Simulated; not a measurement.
# SnGe (model cell, started as NiAs type): vibrational entropy S against temperature, fitted and tested on a withheld row

System: SnGe (model cell, started as NiAs type), 2 Ge and 2 Sn in the cell, space group P6_3/mmc. Cell as run: a = 4.115, b = 4.115, c = 6.530 Å, angles 90.0, 90.0, 120.0°, 4 atoms. From the study “Lattice dynamics of SnGe (model cell, started as NiAs type)”.

Method: DFT PBEsol, scalar-relativistic, plane waves, PAW; PAW set soft_1. Settings shared by all rows: cutoff 420 eV, 12×12×8 k-mesh, 3×3×2 q-mesh, Methfessel-Paxton occupations, smearing width 0.2 eV, PAW set soft 1. The program's warnings: phonon interpolation lacks quadrupole term. Spin-orbit coupling is left out, which can matter for the heavy elements here. The starting cell was built on a prototype and not taken from a measurement, so the phase need not exist. These are harmonic frequencies at zero temperature: anharmonic shifts, linewidths and thermal expansion are left out.

Harmonic thermodynamic functions per atom, from the density of states. Interpolated from a 3×3×2 q mesh.

The table, with one value held back:

| temperature (K) | vibrational entropy S (J/mol-atom/K) |
| --- | --- |
| 0 | 0.00 |
| 50 | 9.78 |
| 100 | 22.11 |
| 200 | 37.80 |
| 300 | 47.60 |
| 400 | 54.66 |
| 500 | 60.17 |
| 600 | 64.69 |
| 700 | 68.52 |
| 800 | 71.84 |
| 900 | 74.77 |
| 1000 | ? |

Choose a law, fit it, and give the withheld vibrational entropy S (temperature = 1000 K).

**Law.** At high temperature the harmonic entropy is S = 3R [ln(T/θ₀) + 1] + b/T², with kθ₀ the geometric mean of ħω, so S − 3R ln T is a straight line in 1/T² (3R = 24.943 J/(mol K), T in K). Only rows from 300 K up are used. In symbols, S − 3R ln T = c0 + c1 (10⁴/T²), with vibrational entropy S in J/mol-atom/K.

**Fit.** Least squares on 7 rows: the means are 0.0413953 for 10⁴/T² and -94.8374 for S − 3R ln T; the sums about the means are Sxx = 0.00744136 and Sxy = 0.017592. So c1 = Sxy/Sxx = 2.3641 and c0 = -94.8374 − c1 × 0.0413953 = -94.9353.

| temperature (K) | 10⁴/T² | S − 3R ln T | computed | fit | computed − fit |
| --- | --- | --- | --- | --- | --- |
| 300 | 0.11111 | -94.6717 | 47.60 | 47.599 | 0.001 |
| 400 | 0.0625 | -94.7875 | 54.66 | 54.660 | 0.000 |
| 500 | 0.04 | -94.8435 | 60.17 | 60.173 | -0.003 |
| 600 | 0.027778 | -94.8712 | 64.69 | 64.692 | -0.002 |
| 700 | 0.020408 | -94.8862 | 68.52 | 68.519 | 0.001 |
| 800 | 0.015625 | -94.8969 | 71.84 | 71.839 | 0.001 |
| 900 | 0.012346 | -94.9049 | 74.77 | 74.769 | 0.001 |

The intercept is 3R (1 − ln θ₀), so θ₀ = exp(1 − c0/3R) = 122 K, or 85 cm⁻¹.

**Prediction.** At temperature = 1000 K, 10⁴/T² = 0.01, the fit gives S − 3R ln T = -94.9117, so the law predicts 77.391 J/mol-atom/K. The computed value is 77.39 J/mol-atom/K, within one unit of its last digit of the prediction. The row lies beyond the fitted rows, so this is an extrapolation.

Cost of the run (DFPT phonons, PBEsol, SnGe, 4 atoms, k-mesh 12×12×8, cutoff 420 eV, q-mesh 3×3×2): 14 min of wall time on 4 threads of AMD EPYC 7R13 (Zen 3), shared host.

[Hosts, paths, dates, database ids (printed as entryN), source tags and the programs' standing remarks are cut or masked in the printed files.]
